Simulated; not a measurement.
# Changing one interface of ZrN/WS2/TaN, part 8 of 9

Aim: how does a layer inserted at one face change the conductance of ZrN/WS2/TaN? The lower electrode is ZrN rock salt(111), the upper one TaN rock salt(111); the barrier is WS2 3R layers (two layers in the relaxed core). In the first transport cell, after relaxation, the nearest pair of electrode and barrier is N–S at 3.37 Å, at a slant, too long for a bond, at the lower face and Ta–S at 2.66 Å, at a slant, at the upper one. A gap without bonds adds to the barrier. Added layers are forced onto the same net, whatever their own spacing. All share a net of side 3.253 Å, which strains the lower electrode by +0.0 %, the upper one by +4.1 % and the barrier by +2.6 %, against typed lattice constants near PBE's. The first steps treat the bulk electrodes alone.

PBE+D3(BJ) DFT, plane waves, PAW files (the session's first sound run).

So far, transmission at the Fermi level (a spin, zone mean): step 5 (transmission over a wide range of energy, inserted clean, atomic planes in the …) 0.0147; step 6 (conductance, inserted clean, atomic planes in the barrier 6) 0.00393; step 8 (transmission over a wide range of energy, inserted 2 monolayer of Ta at the …) 0.0525; step 9 (conductance on a fine mesh, inserted 2 monolayer of Ta at the left face, gap …) 0.0611. Also channels of the lower lead: step 5 1.38; step 6 1.37.

**10. Relaxation, 15 atoms, inserted 1 monolayer of Hf at the left face**

This step: PBE+D3(BJ) DFT, plane waves, PAW files.

System of this step: ZrN/1 monolayer of Hf/WS2/TaN. The cell holds 15 atoms: 2 Zr, 4 N, 1 Hf, 4 S, 2 W and 2 Ta. Its edges and angles: a = 3.253 Å, b = 3.253 Å, c = 40.474 Å, α = 90.0°, β = 90.0°, γ = 120.0°. Vacuum lies along c.

The new interface needs a relaxation of its own, since bond lengths at the faces set the dipole and the overlap. A short slab in vacuum serves: only the barrier and the layers next to it are taken over, and later cells can add or drop layers in the barrier's middle. The dipole correction removes the field that unlike faces would set up across the vacuum. Dispersion is added because the sheets are held by van der Waals forces.

input.yaml reads:

```yaml
crystal:
  lattice:
    - [3.253, 0.0, 0.0]
    - [-1.6265, 2.8171806385, 0.0]
    - [0.0, 0.0, 40.4737288689]
  atoms:
    - { symbol: Zr, position: [0.33333333, 0.66666667, 0.1976590797] }
    - { symbol: "N", position: [0.66666667, 0.33333333, 0.2304659746] }
    - { symbol: Zr, position: [0.0, 0.0, 0.2632728695] }
    - { symbol: "N", position: [0.33333333, 0.66666667, 0.2960797645] }
    - { symbol: Hf, position: [0.66666667, 0.33333333, 0.337221557] }
    - { symbol: S, position: [0.0, 0.0, 0.4088729733] }
    - { symbol: W, position: [0.66666667, 0.33333333, 0.4476635677] }
    - { symbol: S, position: [0.0, 0.0, 0.4864541621] }
    - { symbol: S, position: [0.66666667, 0.33333333, 0.5612351806] }
    - { symbol: W, position: [0.33333333, 0.66666667, 0.600025775] }
    - { symbol: S, position: [0.66666667, 0.33333333, 0.6388163694] }
    - { symbol: Ta, position: [0.0, 0.0, 0.7104677858] }
    - { symbol: "N", position: [0.33333333, 0.66666667, 0.741092164] }
    - { symbol: Ta, position: [0.66666667, 0.33333333, 0.7717165421] }
    - { symbol: "N", position: [0.0, 0.0, 0.8023409203] }
kpoints:
  mp_grid: { grid: [8, 8, 1] }
scf:
  occupations: { method: fermi_dirac, width: 0.1 }
  max_iter: 150
hamiltonian:
  xc: pbe
  dispersion: d3bj
efield:
  axis: 3
  dipole_correction: true
relax:
  f_tol: 0.04
  max_steps: 60
output:
  forces: true
```

Started as:

```
> dft run input.yaml --threads 4 --pin off --max-ram 10240MiB --backend cpu --events-out ev --progress --plain --runs-dir out
```

Numbers of over 12 decimals in the logs are rounded to 6 here.

What it wrote:

```text
[...]
Crystal: 15 atoms, lattice volume = 370.913 Å³
Basis set: ecut = 420 eV, 7383 PW (Γ), exchange–correlation on 48×48×576 points (8 copies of the dense FFT grid, shifted against one another)
Bands: 89, of which v1, the nominal top of the filled ones, is band 74 counted from 1 (73 counted from 0)
Symmetry: 6 space group operations
[...]
- { symbol: W, position: [0.333333, 0.666667, 0.589882] }
    - { symbol: S, position: [0.666667, 0.333333, 0.633578] }
    - { symbol: Ta, position: [-4.261179331542606e-17, -3.341317880122518e-17, 0.680105] }
    - { symbol: N, position: [0.333333, 0.666667, 0.708257] }
    - { symbol: Ta, position: [0.666667, 0.333333, 0.741125] }
    - { symbol: N, position: [-4.529618478790973e-17, -3.878196174619344e-17, 0.761881] }
[key lines of the parts left out:]
SCF converged after 9 iterations
Free energy (F): -69885.244460 eV
Fermi energy:    7.397217 eV
Dipole field:    D = -0.037142 V/Å  (p = -0.076133 e·Å, saw-weighted, corrected)
Work function:   Φ+ = 5.8681 eV   Φ− = 4.3648 eV
```

The job ended after 97 s (4 threads of Arm Neoverse V2, shared host; peak memory 1.2 GiB; 6.3 min of CPU time).

The steps of the relaxation:

```
step  energy less that of the first step (eV)  largest force component (eV/Å)
   1                                   0.0000                          4.5378
   2                                  -1.2137                          1.3418
   3                                  -1.4965                          0.4061
   4                                  -1.8063                          0.7550
   5                                  -2.2042                          0.9308
   6                                  -2.4130                          1.1773
   7                                  -2.8190                          0.5345
   8                                  -2.8698                          0.6828
   9                                  -2.9612                          0.2686
  10                                  -3.0079                          0.1667
  11                                  -3.0599                          0.1280
  12                                  -3.0918                          0.0667
  13                                  -3.0933                          0.0558
  14                                  -3.0951                          0.0341
```

The run keeps the 6 symmetry operations that it works with, so distortions that break them were not tested.

The atoms that moved most (Å):

```
atom     dx     dy      dz  length
 N15  0.000  0.000  -1.638   1.638
 Zr1  0.000  0.000   1.489   1.489
  N2  0.000  0.000   1.438   1.438
 Zr3  0.000  0.000   1.385   1.385
  N4  0.000  0.000   1.382   1.382
 N13  0.000  0.000  -1.329   1.329
Ta14  0.000  0.000  -1.238   1.238
Ta12  0.000  0.000  -1.229   1.229
```

The largest force component on a free atom ends at 0.034 eV/Å. At one or more of this run's solves the program warned of density in the dipole ramp over its bound, where dipole, forces and levels can be off.

**11. T(E) of the junction, inserted 1 monolayer of Hf at the left face, gap between the electrodes 14.16 Å**

This step: PBE DFT, plane waves, PAW files; ballistic transmission by layer matching between semi-infinite leads.

System of this step: ZrN/1 monolayer of Hf/WS2/TaN. The cell holds 37 atoms: 15 N, 7 Zr, 1 Hf, 4 S, 2 W and 8 Ta. Cell: a = 3.253 Å, b = 3.253 Å, c = 63.096 Å, α = 90.0°, β = 90.0°, γ = 120.0°. Regions: left electrode, 15 atoms (8 N and 7 Zr); barrier, 7 atoms (1 Hf, 4 S and 2 W); right electrode, 15 atoms (8 Ta and 7 N). Vacuum lies along c.

A wide window again for the changed junction, to set beside the clean one.

input.yaml reads:

```yaml
crystal:
  lattice:
    - [3.253, 0.0, 0.0]
    - [-1.6265, 2.8171806385, 0.0]
    - [0.0, 0.0, 63.0959069204]
  atoms:
    - { symbol: "N", position: [0.66666667, 0.33333333, 0.1109422202] }
    - { symbol: Zr, position: [0.0, 0.0, 0.131641596] }
    - { symbol: "N", position: [0.33333333, 0.66666667, 0.1523409718] }
    - { symbol: Zr, position: [0.66666667, 0.33333333, 0.1730403477] }
    - { symbol: "N", position: [0.0, 0.0, 0.1937397235] }
    - { symbol: Zr, position: [0.33333333, 0.66666667, 0.2144390993] }
    - { symbol: "N", position: [0.66666667, 0.33333333, 0.2351384751] }
    - { symbol: Zr, position: [0.0, 0.0, 0.2558378509] }
    - { symbol: "N", position: [0.33333333, 0.66666667, 0.2765372268] }
    - { symbol: Zr, position: [0.66666667, 0.33333333, 0.2972366026] }
    - { symbol: "N", position: [0.0, 0.0, 0.3179359784] }
    - { symbol: Zr, position: [0.33333333, 0.66666667, 0.3386353542] }
    - { symbol: "N", position: [0.66666667, 0.33333333, 0.35933473] }
    - { symbol: Zr, position: [0.0, 0.0, 0.3800341059] }
    - { symbol: "N", position: [0.33333333, 0.66666667, 0.4010353606] }
    - { symbol: Hf, position: [0.66666667, 0.33333333, 0.4217893911] }
    - { symbol: S, position: [0.0, 0.0, 0.4492146572] }
    - { symbol: W, position: [0.66666667, 0.33333333, 0.4753045645] }
    - { symbol: S, position: [0.0, 0.0, 0.4992597598] }
    - { symbol: S, position: [0.66666667, 0.33333333, 0.5439910433] }
    - { symbol: W, position: [0.33333333, 0.66666667, 0.5675911334] }
    - { symbol: S, position: [0.66666667, 0.33333333, 0.595620752] }
    - { symbol: Ta, position: [0.0, 0.0, 0.6254663732] }
    - { symbol: "N", position: [0.33333333, 0.66666667, 0.6435248485] }
    - { symbol: Ta, position: [0.66666667, 0.33333333, 0.6624119971] }
    - { symbol: "N", position: [0.0, 0.0, 0.6812991457] }
    - { symbol: Ta, position: [0.33333333, 0.66666667, 0.7001862942] }
    - { symbol: "N", position: [0.66666667, 0.33333333, 0.7190734428] }
    - { symbol: Ta, position: [0.0, 0.0, 0.7379605913] }
    - { symbol: "N", position: [0.33333333, 0.66666667, 0.7568477399] }
    - { symbol: Ta, position: [0.66666667, 0.33333333, 0.7757348884] }
    - { symbol: "N", position: [0.0, 0.0, 0.794622037] }
    - { symbol: Ta, position: [0.33333333, 0.66666667, 0.8135091856] }
    - { symbol: "N", position: [0.66666667, 0.33333333, 0.8323963341] }
    - { symbol: Ta, position: [0.0, 0.0, 0.8512834827] }
    - { symbol: "N", position: [0.33333333, 0.66666667, 0.8701706312] }
    - { symbol: Ta, position: [0.66666667, 0.33333333, 0.8890577798] }
kpoints:
  mp_grid: { grid: [12, 12, 1] }
scf:
  occupations: { method: fermi_dirac, width: 0.1 }
  max_iter: 150
hamiltonian:
  xc: pbe
output:
  transmission:
    kmesh: [12, 12]
    e_range: [-3, 3]
    de: 0.1
    leads: [[6, 8], [29, 31]]
  dos: { projected: true, e_range: [-6, 5], de: 0.05 }
  write_potential: true
  write_density: true
  volumetric_format: npy
```

What it wrote:

```text
[...]
Crystal: 37 atoms, lattice volume = 578.229 Å³
Basis set: ecut = 420 eV, 11539 PW (Γ)
Bands: 208, of which v1, the nominal top of the filled ones, is band 171 counted from 1 (170 counted from 0)
Symmetry: 6 space group operations
[...]
k-points: 19 of 144 (time reversal used)
[...]
--- Transmission ---
  basis      : 85 plane waves across, 67 finite elements along
  points     : 19, standing for a mesh of 12 x 12
[...]
channels       : 1.375000e0 a spin
[...]
slowest decay  : 0.2926 /Å at (0.3333, 0.3333)
[...]
channels       : 2.083333e0 a spin
[...]
junction   : crystal 0 to crystal 1, 16.00 to 46.48 Å
    transmission   : 8.675952e-2 a spin
[...]
[key lines of the parts left out:]
SCF converged after 11 iterations
Free energy (F): -154640.856393 eV
Fermi energy:    13.291127 eV
```

Wall time 4 min (4 threads); peak memory 4.3 GiB.

One spin. The transmission, zone mean by energy, zero at the Fermi level:

```
energy (eV)  transmission, zone mean
      -3.00                   1.3e-4
      -2.70                  0.00141
      -2.40                  0.00286
      -2.10                  0.00118
      -1.90                   0.0110
      -1.60                  0.00426
      -1.30                  0.00203
      -1.00                  0.00185
      -0.70                   0.0194
      -0.40                   0.0314
      -0.10                    0.134
       0.00                   0.0868
       0.10                   0.0399
       0.40                   0.0593
       0.70                   0.0255
       1.00                   0.0423
       1.30                   0.0752
       1.60                    0.142
       1.90                    0.279
       2.10                    0.504
       2.20                    0.522
       2.40                    0.427
       2.70                    0.364
       3.00                    0.160
```

At the Fermi level the transmission is 0.087, as a zone mean for one spin on this coarse mesh. In the worse lead the potential repeats within 55 meV, which the program flags as too much for a lead, so G carries that doubt.

**12. Conductance on a fine mesh, inserted 1 monolayer of Hf at the left face, gap between the electrodes 14.16 Å**

The conductance of the changed junction, on the mesh and energies of the first conductance run.

Edit input.yaml of step 11 so:

```diff
@@ -52,9 +52,5 @@
   transmission:
-    kmesh: [12, 12]
-    e_range: [-3, 3]
-    de: 0.1
+    kmesh: [30, 30]
+    e_range: [-0.26, 0.27]
+    de: 0.0375
     leads: [[6, 8], [29, 31]]
-  dos: { projected: true, e_range: [-6, 5], de: 0.05 }
-  write_potential: true
-  write_density: true
-  volumetric_format: npy
```

What it wrote:

```text
[...]
Crystal: 37 atoms, lattice volume = 578.229 Å³
Basis set: ecut = 420 eV, 11539 PW (Γ)
Bands: 208, of which v1, the nominal top of the filled ones, is band 171 counted from 1 (170 counted from 0)
Symmetry: 6 space group operations
[...]
k-points: 19 of 144 (time reversal used)
[...]
filled         : 17.3 meV under the level at which it is neutral
    channels       : 1.373333e0 a spin
[...]
slowest decay  : 0.2919 /Å at (0.3333, 0.3333)
[...]
filled         : 3.3 meV over the level at which it is neutral
    channels       : 1.840000e0 a spin
[...]
junction   : crystal 0 to crystal 1, 16.00 to 46.48 Å
    transmission   : 9.149483e-2 a spin
[...]
resistance     : 1.2860e-2 Ω µm² beyond half of each lead's own
[key lines of the parts left out:]
SCF converged after 11 iterations
Free energy (F): -154640.856393 eV
Fermi energy:    13.291127 eV
```

The job ended after 5.1 min (4 threads; peak memory 3.7 GiB).

One spin. Transmission, zone mean against energy, zero at the Fermi level:

```
energy (eV)  transmission, zone mean
     -0.260                   0.0649
     -0.223                   0.0579
     -0.185                   0.0678
     -0.147                   0.0786
     -0.110                   0.0798
     -0.072                   0.0863
     -0.035                   0.0847
      0.003                   0.0915
      0.040                   0.0842
      0.077                   0.0757
      0.115                   0.0840
      0.152                   0.0845
      0.190                   0.0768
      0.228                   0.0706
      0.265                   0.0688
```

G = 7.3e13 S/m² (1/G = 0.0136 Ω µm²), 15 times the clean junction. The largest error estimate is 73 %, from the leads' potential steps. In the worse lead the potential repeats within 55 meV, which the program flags as too much for a lead, so G carries that doubt.

**13. The runs side by side**

This step: Conductance with and without an inserted layer.

No new run: the results side by side.

Ladder, by row:

```
                             level        run  G (S/m²)  resistance beyond half of each lead's own (Ω µm²)  core seconds
                             clean  converged   4.95e12                                             0.2014           936
2 monolayer of Ta at the left face  converged   4.73e13                                            0.02039          1019
1 monolayer of Hf at the left face  converged   7.35e13                                            0.01286          1125
```

(Part 8 of 9 ends here.)

[Logs are printed without paths, hosts, clocks, repeated set-up lines and the standing remarks that a program may print on its own settings, such as how far it seeks lower states.]

[Hosts, paths, dates, database ids (printed as entryN), source tags and the programs' standing remarks are cut or masked in the printed files.]
